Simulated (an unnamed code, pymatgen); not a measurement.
# What cell gives these lines?

A single-phase powder gives the lines below with neutrons of λ = 1.225 Å (absorption by In left out). It contains Pt, In and N.

Calculated pattern (pymatgen): kinematic powder neutron diffraction, constant wavelength, bound coherent scattering lengths of natural elements, Lorentz factor 1/(sin² θ cos θ), nuclear scattering alone, no thermal factor. Listed are lines of intensity 1 or more between 5° and 50°.

```
2θ (°)      I
10.221    5.2
18.191   12.2
20.524    1.3
20.909    1.2
25.837    6.6
27.558   10.9
27.850   13.0
30.999   12.6
33.221  100.0
36.862   53.8
38.352    1.6
40.781   17.6
41.401    5.1
41.747    6.6
42.557    1.3
45.884    4.3
46.636    8.3
48.909   22.2
49.749    2.5
```

Q: What are the crystal system, the lattice parameters and the possible space groups?

The lines index on tetragonal axes, where 1/d² = (h² + k²)/a² + l²/c². Least squares over the listed lines gives 1/a² = 0.066612 and 1/c² = 0.021150 Å⁻².

```
2θ (°)  1/d² obs  hkl  1/d² calc
10.221   0.02115  001    0.02115
18.191   0.06661  100    0.06661
20.524   0.08460  002    0.08460
20.909   0.08777  101    0.08776
25.837   0.13323  110    0.13322
27.558   0.15121  102    0.15121
27.850   0.15437  111    0.15437
30.999   0.19035  003    0.19035
33.221   0.21782  112    0.21782
36.862   0.26645  200    0.26645
38.352   0.28760  201    0.28760
40.781   0.32358  113    0.32357
41.401   0.33306  210    0.33306
41.747   0.33840  004    0.33840
42.557   0.35105  202    0.35105
45.884   0.40501  104    0.40501
46.636   0.41765  212    0.41766
48.909   0.45680  203    0.45680
49.749   0.47162  114    0.47163
```

Cell: a = 3.8746 Å, c = 6.8761 Å; volume 103.2 Å³.

In the true structure no condition holds for general hkl: the lattice is primitive. The space group sets no further condition on zones or rows. Absences alone leave P4, P-4, P4/m, P422, P4mm, P-42m, P-4m2 and P4/mmm; intensities must choose among them.

The lines alone don't give the cell's content. In the model, 1 formula unit of InPt5N fills the cell, 14.7 Å³ a site, density 17.76 g/cm³.

The structure behind the pattern is InPt5N in P4/mmm (no. 123):

```
site  atom    x    y       z
  1a    Pt    0    0       0
  4i    Pt  1/2    0  0.6990
  1c    In  1/2  1/2       0
  1b     N    0    0     1/2
```

A made-up structure: cell and coordinates come from a PBEsol relaxation of a made-up starting structure.

Wall times of the underlying runs (InPt5N), all on 4 threads of Arm Neoverse V1, shared host:

| program | run | level | atoms | k-mesh | cutoff | wall time |
| --- | --- | --- | --- | --- | --- | --- |
| pymatgen | neutron powder pattern | – | – | – | – | 1.5 s |
| unnamed code | cell relaxation | PBEsol | 7 | 7×7×4 | 420 eV | 22 s |

[Logs are printed without paths, hosts, clocks, repeated set-up lines and the standing remarks that a program may print on its own settings, such as how far it seeks lower states.]

[A formula made up here can match a known compound.]
